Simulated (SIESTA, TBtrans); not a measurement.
# Green-function transport: 17 atomic layers of ZnS(001), S-terminated, between Pt(100) leads (relaxed at zero bias, lead layers held), part 2 of 3

A study of how the conductance of 17 atomic layers of ZnS(001), S-terminated, between Pt(100) leads (relaxed at zero bias, lead layers held) changes with the level of theory. The current runs along the third cell vector; the first and last atoms are layers of the leads.

SIESTA 5.4.2 and TBtrans 5.4.2; PBE, numerical atomic orbitals (DZP), PseudoDojo norm-conserving files converted to PSML; other levels are named step by step (the session's first sound run).

So far. Step 2 (Relaxation with the leads held): The path lists 6 of the run's 7 geometries; the energy of the last one is missing from the table. From the first geometry to the last the energy changes by -0.197 eV. Step 3 (Bulk run of the lead): SIESTA lists orbital radii in bohr. The longest on the lead's atoms, 6.39 bohr, is 3.38 Å, so two such orbitals overlap up to 6.77 Å; the nearest atoms of layers two apart are 10.12 Å apart.

## (4) Self-consistent junction, 0 V, case PBE, DZP, periodic

This step: PBE, numerical atomic orbitals (DZP), PseudoDojo norm-conserving files converted to PSML; periodic run of the junction (SIESTA 5.4.2).

System of this step: 17 atomic layers of ZnS(001), S-terminated, between Pt(100) leads as built, then relaxed. The cell holds 43 atoms: 26 Pt, 9 S and 8 Zn. Cell: a = 3.970 Å, b = 3.970 Å, c = 48.035 Å, α = 90.0°, β = 90.0°, γ = 90.0°. Regions: left electrode layer, 8 atoms (8 Pt); scattering region, 27 atoms (10 Pt, 9 S and 8 Zn); right electrode layer, 8 atoms (8 Pt). The structure's axis is c.

The junction runs as a periodic cell, and its Hamiltonian is saved for the transmission.

The input, DEV.fdf:

```
SystemLabel DEV
NumberOfAtoms 43
NumberOfSpecies 3
%block ChemicalSpeciesLabel
  1 78 Pt
  2 16 S
  3 30 Zn
%endblock ChemicalSpeciesLabel
LatticeConstant 1.0 Ang
%block LatticeVectors
  3.970000 0.000000 0.000000
  0.000000 3.970000 0.000000
  0.000000 0.000000 48.034636
%endblock LatticeVectors
AtomicCoordinatesFormat Ang
%block AtomicCoordinatesAndAtomicSpecies
  0.000000 0.000000 0.992500 1
  1.985000 1.985000 0.992500 1
  1.985000 0.000000 2.977500 1
  0.000000 1.985000 2.977500 1
  0.000000 0.000000 4.962500 1
  1.985000 1.985000 4.962500 1
  1.985000 0.000000 6.947500 1
  0.000000 1.985000 6.947500 1
  -0.000000 -0.000000 8.952429 1
  1.985000 1.985000 8.867203 1
  1.985000 0.000000 10.835902 1
  0.000000 1.985000 11.035733 1
  -0.000000 0.000000 12.463396 2
  1.985000 0.000000 13.781678 3
  1.985000 1.985000 15.090174 2
  -0.000000 1.985000 16.407995 3
  0.000000 -0.000000 17.726290 2
  1.985000 0.000000 19.050781 3
  1.985000 1.985000 20.374612 2
  0.000000 1.985000 21.699859 3
  0.000000 0.000000 23.025278 2
  1.985000 -0.000000 24.350899 3
  1.985000 1.985000 25.676175 2
  0.000000 1.985000 26.999702 3
  -0.000000 0.000000 28.323384 2
  1.985000 0.000000 29.641461 3
  1.985000 1.985000 30.959015 2
  0.000000 1.985000 32.267295 3
  0.000000 0.000000 33.589055 2
  1.985000 -0.000000 35.015544 1
  0.000000 1.985000 35.214222 1
  -0.000000 0.000000 37.102515 1
  1.985000 1.985000 37.188500 1
  1.985000 0.000000 39.120196 1
  0.000000 1.985000 39.108675 1
  0.000000 0.000000 41.087136 1
  1.985000 1.985000 41.087136 1
  1.985000 0.000000 43.072136 1
  0.000000 1.985000 43.072136 1
  0.000000 0.000000 45.057136 1
  1.985000 1.985000 45.057136 1
  1.985000 0.000000 47.042136 1
  0.000000 1.985000 47.042136 1
%endblock AtomicCoordinatesAndAtomicSpecies
XC.Functional GGA
XC.Authors PBE
PAO.BasisSize DZP
PAO.EnergyShift 0.01 Ry
PAO.SplitNorm 0.15
Mesh.Cutoff 300 Ry
ElectronicTemperature 300 K
Spin non-polarized
MaxSCFIterations 200
SCF.MustConverge true
SCF.DM.Tolerance 0.0001
SCF.H.Tolerance 0.001 eV
SCF.Mixer.Method Pulay
SCF.Mixer.Weight 0.05
SCF.Mixer.History 10
WriteMullikenPop 1
%block kgrid.MonkhorstPack
  8 0 0 0.0
  0 8 0 0.0
  0 0 2 0.0
%endblock kgrid.MonkhorstPack
%block TS.Elecs
  Left
  Right
%endblock TS.Elecs
%block TS.Elec.Left
  HS ELEC.TSHS
  DM-init bulk
  chemical-potential Left
  semi-inf-direction -A3
  electrode-position 1
  bulk true
  Eta 0.0001 eV
  Out-of-core false
  tbt.Out-of-core false
%endblock TS.Elec.Left
%block TS.Elec.Right
  HS ELEC.TSHS
  DM-init bulk
  chemical-potential Right
  semi-inf-direction +A3
  electrode-position end -1
  bulk true
  Eta 0.0001 eV
  Out-of-core false
  tbt.Out-of-core false
%endblock TS.Elec.Right
%block TS.ChemPots
  Left
  Right
%endblock TS.ChemPots
%block TS.ChemPot.Left
  mu V/2
  contour.eq
    begin
      C-Left
      T-Left
    end
%endblock TS.ChemPot.Left
%block TS.Contour.C-Left
  part circle
  from -150.0 eV + V/2 to -10 kT + V/2
  points 40
  method g-legendre
%endblock TS.Contour.C-Left
%block TS.Contour.T-Left
  part tail
  from prev to inf
  points 10
  method g-fermi
%endblock TS.Contour.T-Left
%block TS.ChemPot.Right
  mu -V/2
  contour.eq
    begin
      C-Right
      T-Right
    end
%endblock TS.ChemPot.Right
%block TS.Contour.C-Right
  part circle
  from -150.0 eV - V/2 to -10 kT - V/2
  points 40
  method g-legendre
%endblock TS.Contour.C-Right
%block TS.Contour.T-Right
  part tail
  from prev to inf
  points 10
  method g-fermi
%endblock TS.Contour.T-Right
TS.Elecs.Neglect.Principal true
TS.Contours.Eq.Pole 2.5 eV
%block TS.Contours.nEq
  neq
%endblock TS.Contours.nEq
%block TS.Contour.nEq.neq
  part line
  from -|V|/2 - 5 kT to |V|/2 + 5 kT
  delta 0.02 eV
  method mid-rule
%endblock TS.Contour.nEq.neq
Diag.ParallelOverK true
SaveElectrostaticPotential true
DM.UseSaveDM true
SolutionMethod diagon
TS.HS.Save true
```

Started as:

```
$ OMP_NUM_THREADS=1 mpirun -n 4 siesta DEV.fdf > periodic.scf0.out
```

The log of the run:

```text
[set-up: chosen lines alone; mixer, timer, moment and ruler lines and repeats of a warning are left out throughout]
                           *  WELCOME TO SIESTA  *
reinit: Reading from file DEV.fdf
reinit: System Label: DEV
Semicore shell(s) with  8 electrons included in the valence for Pt
Semicore shell(s) with  8 electrons included in the valence for Zn
# WARNING: This information might be incomplete!
siesta: System type = bulk
initatomlists: Number of atoms, orbitals, and projectors:     43   763  1138
redata: Spin configuration                          = none
redata: Mesh Cutoff                                 =   300.0000 Ry
redata: Max. number of SCF Iter                     =      200
Total number of electrons:   682.000000
siesta: k-grid: Number of k-points = 77
Attempting to read DM from file... Failed...
InitMesh: MESH = 48 x 48 x 512 = 1179648
InitMesh: Mesh cutoff (required, used) =   300.000   314.002 Ry
[...]
iscf     Eharris(eV)        E_KS(eV)     FreeEng(eV)     dDmax    Ef(eV) dHmax(eV)
   scf:    1  -139763.661553  -140285.142476  -140285.246598  1.086875  0.405360 66.917683
   scf:    2  -101346.497996  -127794.841269  -127794.977139  0.938211 -0.052352862.669842
   scf:    3  -142801.511727  -139889.112975  -139889.212695  0.868403  0.109000175.488373
   scf:    4  -140232.986945  -140412.094272  -140412.198122  0.345338 -0.013970 41.043505
   scf:    5  -139379.301233  -140109.300303  -140109.403024  0.243602 -0.090722145.741658
   scf:    6  -140355.118184  -140447.063583  -140447.171409  0.259488 -0.222429 44.331427
   scf:    7  -140423.806591  -140493.195099  -140493.295799  0.332026 -1.091413 45.007356
   scf:    8  -140531.178091  -140538.979691  -140539.076135  0.132759 -1.283539 21.879105
   scf:    9  -140564.750663  -140554.910508  -140555.011231  0.171897 -1.852016 15.155702
   scf:   10  -140560.398288  -140558.264890  -140558.367963  0.062841 -1.999895 12.809482
   scf:   11  -140561.717731  -140561.535804  -140561.643778  0.077036 -2.136553  8.559228
   scf:   12  -140562.152704  -140562.047851  -140562.155657  0.027911 -2.050939  6.828233
   scf:   13  -140559.618038  -140561.945289  -140562.056507  0.107820 -2.115171  5.908127
   scf:   14  -140562.678657  -140562.648574  -140562.760396  0.038710 -2.000350  2.265057
   scf:   15  -140563.159112  -140562.978269  -140563.091147  0.020159 -1.997254  1.299311
   scf:   16  -140563.068708  -140563.033383  -140563.146514  0.006580 -1.983163  0.772574
   scf:   17  -140563.141597  -140563.099575  -140563.212291  0.007960 -1.968340  0.797313
   scf:   18  -140563.156069  -140563.139289  -140563.251890  0.006137 -1.944233  1.002937
   scf:   19  -140563.099212  -140563.134750  -140563.247419  0.002454 -1.943880  0.950025
   scf:   20  -140563.178633  -140563.166558  -140563.278793  0.005906 -1.924444  0.473702
   scf:   21  -140563.189956  -140563.181713  -140563.293808  0.008218 -1.913839  0.163217
   scf:   22  -140563.187308  -140563.185017  -140563.297005  0.002418 -1.909350  0.141407
   scf:   23  -140563.187348  -140563.186854  -140563.298769  0.001804 -1.905435  0.156013
   scf:   24  -140563.189804  -140563.188887  -140563.300725  0.002072 -1.901022  0.073574
   scf:   25  -140563.189013  -140563.189050  -140563.300846  0.000759 -1.898835  0.069597
   scf:   26  -140563.189268  -140563.189201  -140563.300996  0.000637 -1.898536  0.024379
   scf:   27  -140563.189281  -140563.189249  -140563.301024  0.000290 -1.897823  0.012077
   scf:   28  -140563.189296  -140563.189274  -140563.301041  0.000191 -1.897804  0.010793
   scf:   29  -140563.189279  -140563.189281  -140563.301041  0.000134 -1.897527  0.019155
   scf:   30  -140563.189326  -140563.189306  -140563.301058  0.000202 -1.897406  0.006677
   scf:   31  -140563.189319  -140563.189313  -140563.301064  0.000127 -1.897296  0.005926
   scf:   32  -140563.189326  -140563.189320  -140563.301068  0.000152 -1.897219  0.004332
   scf:   33  -140563.189328  -140563.189324  -140563.301070  0.000116 -1.897105  0.004668
   scf:   34  -140563.189335  -140563.189330  -140563.301071  0.000067 -1.896940  0.003850
   scf:   35  -140563.189337  -140563.189333  -140563.301072  0.000060 -1.896805  0.004162
   scf:   36  -140563.189346  -140563.189340  -140563.301073  0.000084 -1.896612  0.001374
   scf:   37  -140563.189341  -140563.189340  -140563.301073  0.000015 -1.896602  0.002199
   scf:   38  -140563.189345  -140563.189343  -140563.301073  0.000022 -1.896560  0.001175
   scf:   39  -140563.189347  -140563.189345  -140563.301073  0.000037 -1.896525  0.000787
SCF Convergence by DM+H criterion
max |DM_out - DM_in|         :     0.0000373369
max |H_out - H_in|      (eV) :     0.0007868879
SCF cycle converged after 39 iterations
[...]
siesta: E_KS(eV) =          -140563.1893
[...]
Max    0.318319    constrained
[...]
siesta: Final energy (eV):
siesta:  Band Struct. =  -22566.556184
siesta:       Kinetic =   47485.006165
siesta:       Hartree =  263092.984543
siesta:         Edftu =       0.000000
siesta:       Eso     =       0.000000
siesta:    Ext. field =       0.000000
siesta:         Exch. =  -21137.419673
siesta:         Corr. =   -1344.950393
siesta:     Bulk bias =       0.000000
siesta:   Exch.-corr. =  -22482.370066
siesta:  Ion-electron = -577921.597517
siesta:       Ion-ion =  149262.787530
siesta:       Ekinion =       0.000000
siesta: D3 dispersion =       0.000000
siesta:         Total = -140563.189345
siesta:         Fermi =      -1.896525
[...]
WARNING: BASIS_ENTHALPY and BASIS_HARRIS_ENTHALPY files are deprecated. They will be removed in future releases.
[...]
Job completed
Job completed
```

Wall time 38 min (4 MPI ranks of Arm Neoverse N1, shared host); peak memory 1.5 GiB.

This step gave:

| Item | Value |
| --- | --- |
| free energy | -140563.3011 eV |
| Fermi energy | -1.897 eV |
| orbitals | 763 |
| lead step | -0.01343 eV |

This run is periodic; the leads' self-energies come in only at the next step. Counted from each run's Fermi level, the end layer's on-site energies lie 0.013 eV from those of the bulk electrode, a small step on average.

## (5) Transmission at zero bias, case PBE, DZP, periodic

This step: PBE, numerical atomic orbitals (DZP), PseudoDojo norm-conserving files converted to PSML; Hamiltonian of the periodic cell between leads' self-energies (TBtrans 5.4.2).

T(E) comes from the Green function of the saved Hamiltonian with both leads attached, energy by energy.

The input, TBT.fdf:

```
TS.Voltage 0 eV
TBT.HS DEV.TSHS
%block TBT.k
  14 0 0 0.0
  0 14 0 0.0
  0 0 1 0.0
%endblock TBT.k
%block TBT.Contour.line
  from -1.02 eV to 1.02 eV
  delta 0.04 eV
  method mid-rule
%endblock TBT.Contour.line
TBT.T.Bulk true
TBT.DOS.Gf true
TBT.T.Eig 0
TBT.Elecs.Eta 0.0001 eV
%include DEV.fdf
```

Started as:

```
$ OMP_NUM_THREADS=1 mpirun -n 4 tbtrans TBT.fdf > periodic.tbt0.out
```

The log of the run:

```text
[set-up: chosen lines alone; mixer, timer, moment and ruler lines and repeats of a warning are left out throughout]
                           *  WELCOME TO TBtrans  *
reinit: Reading from file TBT.fdf
reinit: System Label: DEV
tbt: Number of transport k-points = 100
tbt: Electronic temperature (reference)             =  300.0000 K
tbt: No applied bias
tbt:           >> Electrodes <<
tbt: >> Left
tbt:   Chemical shift                               =    0.000000 eV
tbt:   Electronic temperature                       =  300.000000 K
tbt:   Electrode self-energy imaginary Eta          =  0.1000E-03 eV
tbt: >> Right
tbt:   Chemical shift                               =    0.000000 eV
tbt:   Electronic temperature                       =  300.000000 K
tbt:   Electrode self-energy imaginary Eta          =  0.1000E-03 eV
ts:              >> TBtrans contour <<
 Left principal cell is perfect!
 Right principal cell is perfect!
Region (27): [A]-device
  [ 9 -- 35 ]
  [ 1 -- 8 ]
  [ 9 -- 14 ]
  [ 36 -- 43 ]
  [ 29 -- 35 ]
Region (6): [TRI] device region
tbt: [memory] sum of electrode and sparse: 13.216 MB
tbt: Estimated file size of DEV.TBT.nc: 14.913 MB
[...]
Currents (ensure entire Fermi function window):
Left -> Right, V [V] / I [A]:  0.00000     V /  0.00000     A
Left -> Right, V [V] / P [W]:  0.00000     V /  0.00000     W
```

The job ended after 13 min (4 MPI ranks; peak memory 0.24 GiB).

This step gave:

- transmission at the Fermi level: 2.17e-4
- open channels of the lead: 4.118
- conductance: 2.28e-4 G₀
- conductance per area: 1.12e11 S/m²
- thermopower: -50.14 μV/K

One spin. Table of transmission by energy, zero at the Fermi level:

```csv
energy (eV),transmission
-1.000,4.2e-5
-0.960,4.2e-5
-0.880,4.2e-5
-0.840,4.2e-5
-0.800,4.2e-5
-0.720,4.3e-5
-0.680,4.4e-5
-0.640,4.5e-5
-0.560,4.9e-5
-0.520,5.1e-5
-0.440,5.7e-5
-0.400,6.1e-5
-0.360,6.6e-5
-0.280,7.8e-5
-0.240,8.6e-5
-0.200,9.6e-5
-0.120,1.3e-4
-0.080,1.5e-4
-0.040,1.6e-4
0.000,2.2e-4
0.040,2.7e-4
0.080,3.6e-4
0.120,6.3e-4
0.200,7.9e-4
0.240,0.00243
0.280,0.00157
0.360,0.00186
0.400,0.00257
0.440,0.00437
0.520,0.00688
0.560,0.00723
0.640,0.0125
0.680,0.0188
0.720,0.0232
0.800,0.0200
0.840,0.0208
0.880,0.0261
0.920,0.0323
0.960,0.0309
1.000,0.0280
```

At the mean Fermi level; k in fractions of b1, b2. Transmission by k, the first 40 of 100 rows:

| k1 | k2 | weight | t |
| --- | --- | --- | --- |
| -0.4286 | 0 | 0.0102 | 1.46e-6 |
| -0.3571 | 0 | 0.0102 | 1.97e-6 |
| -0.2857 | 0 | 0.0102 | 3.79e-6 |
| -0.2143 | 0 | 0.0102 | 1.14e-5 |
| -0.1429 | 0 | 0.0102 | 1.21e-4 |
| -0.07143 | 0 | 0.0102 | 0.006012 |
| 0 | 0 | 0.005102 | 0.01523 |
| 0.5 | 0 | 0.005102 | 1.87e-6 |
| -0.4286 | 0.07143 | 0.0102 | 1.23e-6 |
| -0.3571 | 0.07143 | 0.0102 | 5.72e-7 |
| -0.2857 | 0.07143 | 0.0102 | 1.23e-6 |
| -0.2143 | 0.07143 | 0.0102 | 8.15e-6 |
| -0.1429 | 0.07143 | 0.0102 | 2.30e-5 |
| -0.07143 | 0.07143 | 0.0102 | 5.62e-4 |
| 0 | 0.07143 | 0.0102 | 0.006109 |
| 0.07143 | 0.07143 | 0.0102 | 5.62e-4 |
| 0.1429 | 0.07143 | 0.0102 | 2.30e-5 |
| 0.2143 | 0.07143 | 0.0102 | 8.15e-6 |
| 0.2857 | 0.07143 | 0.0102 | 1.23e-6 |
| 0.3571 | 0.07143 | 0.0102 | 5.72e-7 |
| 0.4286 | 0.07143 | 0.0102 | 1.23e-6 |
| 0.5 | 0.07143 | 0.0102 | 6.40e-7 |
| -0.4286 | 0.1429 | 0.0102 | 2.39e-9 |
| -0.3571 | 0.1429 | 0.0102 | 3.70e-9 |
| -0.2857 | 0.1429 | 0.0102 | 4.94e-9 |
| -0.2143 | 0.1429 | 0.0102 | 2.14e-8 |
| -0.1429 | 0.1429 | 0.0102 | 2.56e-6 |
| -0.07143 | 0.1429 | 0.0102 | 2.61e-5 |
| 0 | 0.1429 | 0.0102 | 1.14e-4 |
| 0.07143 | 0.1429 | 0.0102 | 2.61e-5 |
| 0.1429 | 0.1429 | 0.0102 | 2.56e-6 |
| 0.2143 | 0.1429 | 0.0102 | 2.14e-8 |
| 0.2857 | 0.1429 | 0.0102 | 4.94e-9 |
| 0.3571 | 0.1429 | 0.0102 | 3.70e-9 |
| 0.4286 | 0.1429 | 0.0102 | 2.39e-9 |
| 0.5 | 0.1429 | 0.0102 | 9.57e-9 |
| -0.4286 | 0.2143 | 0.0102 | 1.96e-8 |
| -0.3571 | 0.2143 | 0.0102 | 1.67e-8 |
| -0.2857 | 0.2143 | 0.0102 | 6.91e-8 |
| -0.2143 | 0.2143 | 0.0102 | 2.43e-7 |

Mulliken DOS an atom, one spin over height of the atomic layer and energy from the Fermi level.

log10 of the mean of each cell in states/eV. Values, 12 rows by 16 columns:
```
-0.9 -1.0 -1.3 -1.7 -1.9 -1.9 -2.0 -2.1 -1.9 -2.0 -2.0 -1.7 -1.4 -1.1 -0.9 -0.9
-0.8 -0.9 -1.3 -1.7 -2.0 -2.1 -2.1 -2.2 -2.0 -2.1 -2.1 -1.8 -1.5 -1.0 -0.8 -0.8
-0.7 -0.8 -1.2 -1.8 -2.1 -2.2 -2.4 -2.4 -2.3 -2.3 -2.2 -1.8 -1.5 -0.8 -0.7 -0.8
-0.5 -0.6 -1.1 -1.7 -2.2 -2.5 -2.7 -2.8 -2.6 -2.6 -2.3 -1.8 -1.4 -0.7 -0.6 -0.6
-0.2 -0.4 -1.0 -1.6 -2.1 -2.5 -2.8 -2.9 -2.8 -2.6 -2.3 -1.7 -1.4 -0.5 -0.3 -0.2
-0.1 -0.3 -1.0 -1.6 -2.1 -2.6 -3.0 -3.2 -3.0 -2.7 -2.3 -1.7 -1.3 -0.5 -0.1  0.0
 0.0 -0.3 -1.0 -1.6 -2.2 -2.7 -3.1 -3.4 -3.2 -2.9 -2.3 -1.7 -1.2 -0.5 -0.1  0.0
 0.0 -0.4 -1.1 -1.6 -2.3 -2.9 -3.3 -3.6 -3.4 -3.0 -2.4 -1.8 -1.3 -0.5 -0.1  0.0
-0.1 -0.4 -1.2 -1.8 -2.4 -3.0 -3.4 -3.7 -3.5 -3.2 -2.5 -1.9 -1.4 -0.6 -0.2 -0.1
-0.1 -0.5 -1.3 -1.9 -2.5 -3.1 -3.4 -3.7 -3.6 -3.2 -2.6 -2.0 -1.5 -0.7 -0.2 -0.1
-0.2 -0.5 -1.3 -1.9 -2.5 -3.1 -3.4 -3.7 -3.6 -3.2 -2.6 -2.1 -1.5 -0.7 -0.2 -0.3
-0.2 -0.5 -1.3 -1.9 -2.6 -3.1 -3.4 -3.6 -3.6 -3.2 -2.6 -2.1 -1.6 -0.7 -0.2 -0.2
```
Columns: height of the atomic layer (Å) from 8.91 to 39.1 (not evenly spaced); rows upwards: energy from the Fermi level (eV) from -1 to 1.

One spin. Open channels of the lead against energy, zero at the Fermi level:

| energy (eV) | open channels of the lead |
| --- | --- |
| -1.000 | 3.94 |
| -0.920 | 3.94 |
| -0.800 | 3.92 |
| -0.720 | 4.00 |
| -0.600 | 4.26 |
| -0.520 | 4.26 |
| -0.440 | 4.26 |
| -0.320 | 4.53 |
| -0.240 | 4.79 |
| -0.160 | 4.99 |
| -0.040 | 4.44 |
| 0.000 | 4.12 |
| 0.040 | 3.74 |
| 0.160 | 2.80 |
| 0.240 | 2.45 |
| 0.320 | 2.37 |
| 0.440 | 1.87 |
| 0.520 | 1.58 |
| 0.600 | 1.62 |
| 0.720 | 1.78 |
| 0.800 | 1.70 |
| 0.920 | 1.70 |
| 1.000 | 1.70 |

One spin; device region. The density of states, device by energy, zero at the Fermi level; read off at these points:

| energy (eV) | density of states, device (states/eV) |
| --- | --- |
| -1.000 | 6.34 |
| -0.960 | 6.45 |
| -0.920 | 6.96 |
| -0.880 | 6.28 |
| -0.840 | 6.07 |
| -0.800 | 6.09 |
| -0.720 | 6.29 |
| -0.680 | 6.44 |
| -0.640 | 7.48 |
| -0.560 | 7.10 |
| -0.520 | 7.05 |
| -0.440 | 7.30 |
| -0.400 | 7.68 |
| -0.360 | 7.95 |
| -0.280 | 8.81 |
| -0.240 | 10.1 |
| -0.200 | 10.5 |
| -0.160 | 10.5 |
| -0.120 | 10.2 |
| -0.080 | 10.1 |
| -0.040 | 9.36 |
| 0.000 | 10.7 |
| 0.040 | 8.76 |
| 0.080 | 8.98 |
| 0.120 | 9.41 |
| 0.200 | 6.04 |
| 0.240 | 6.63 |
| 0.280 | 5.74 |
| 0.360 | 3.68 |
| 0.400 | 3.47 |
| 0.440 | 2.71 |
| 0.480 | 3.47 |
| 0.520 | 3.04 |
| 0.560 | 2.39 |
| 0.640 | 2.11 |
| 0.680 | 2.13 |
| 0.720 | 2.26 |
| 0.800 | 1.82 |
| 0.840 | 1.79 |
| 0.880 | 1.78 |
| 0.960 | 1.75 |
| 1.000 | 1.73 |

The conductance is 2.3e-4 G0. The thermopower is negative, since T(E) rises through the Fermi level. By hand: With G0 = 2e²/h = 77.48 µS, G = 2.3e-4 × 77.48 µS = 0.0177 µS, a resistance of 56.5 MΩ a cell. Mott's formula S = −(π²k²T/3e) d ln T/dE has the factor 7.33 µV/K × eV at 300 K; T(−0.05 eV) = 1.57e-4 and T(+0.05 eV) = 2.95e-4 give a slope of 6.32 per eV and S ≈ -46.3 µV/K, against -50.1 from the full integral. Per area that is a resistance of 8.91 Ω µm². The largest transmission lies at normal incidence, 0.015.

## (6) Self-consistent junction, 0 V, case basis SZP

This step: PBE, numerical atomic orbitals (SZP), PseudoDojo norm-conserving files converted to PSML; periodic run of the junction (SIESTA 5.4.2).

Changed here: basis SZP. A smaller basis is cheaper as a rule and a larger one more complete; the conductance shows what that is worth. The electrode was run again at this level first.

Edit DEV.fdf of step 4 so:

```diff
@@ -62,3 +62,3 @@
 XC.Authors PBE
-PAO.BasisSize DZP
+PAO.BasisSize SZP
 PAO.EnergyShift 0.01 Ry
@@ -93,3 +93,3 @@
   Eta 0.0001 eV
-  Out-of-core false
+  Out-of-core true
   tbt.Out-of-core false
@@ -104,3 +104,3 @@
   Eta 0.0001 eV
-  Out-of-core false
+  Out-of-core true
   tbt.Out-of-core false
```

Started as:

```
$ OMP_NUM_THREADS=1 mpirun -n 4 siesta DEV.fdf > szp.scf0.out
```

The log of the run:

```text
[...]
initatomlists: Number of atoms, orbitals, and projectors:     43   523  1138
siesta: k-grid: Number of k-points = 77
Attempting to read DM from file... Failed...
InitMesh: MESH = 48 x 48 x 512 = 1179648
[...]
iscf     Eharris(eV)        E_KS(eV)     FreeEng(eV)     dDmax    Ef(eV) dHmax(eV)
[...]
scf:   37  -140551.671893  -140551.671895  -140551.785583  0.000024 -1.734164  0.001429
   scf:   38  -140551.671894  -140551.671894  -140551.785583  0.000008 -1.734210  0.001071
   scf:   39  -140551.671895  -140551.671895  -140551.785583  0.000007 -1.734193  0.001138
   scf:   40  -140551.671895  -140551.671895  -140551.785583  0.000008 -1.734207  0.000911
[...]
SCF Convergence by DM+H criterion
max |DM_out - DM_in|         :     0.0000079370
max |H_out - H_in|      (eV) :     0.0009111500
SCF cycle converged after 40 iterations
siesta:         Total = -140551.671895
siesta:         Fermi =      -1.734207
Job completed
```

Run time: 15 min. Hardware: 4 MPI ranks; peak memory 1.3 GiB.

This step gave:

* free energy: -140551.7856 eV
* Fermi energy: -1.734 eV
* orbitals: 523
* lead step: -0.01721 eV

Counted from each run's Fermi level, the end layer's on-site energies lie 0.017 eV from those of the bulk electrode, a small step on average. The largest force on an atom between the electrode layers is 0.54 eV/Å.

(Part 2 of 3 ends here.)

[Logs are printed without paths, hosts, clocks, repeated set-up lines and the standing remarks that a program may print on its own settings, such as how far it seeks lower states.]

[Hosts, paths, dates, database ids (printed as entryN), source tags and the programs' standing remarks are cut or masked in the printed files.]

[The hand estimate by Mott's formula is printed only where it lies within 25 % of the full integral.]
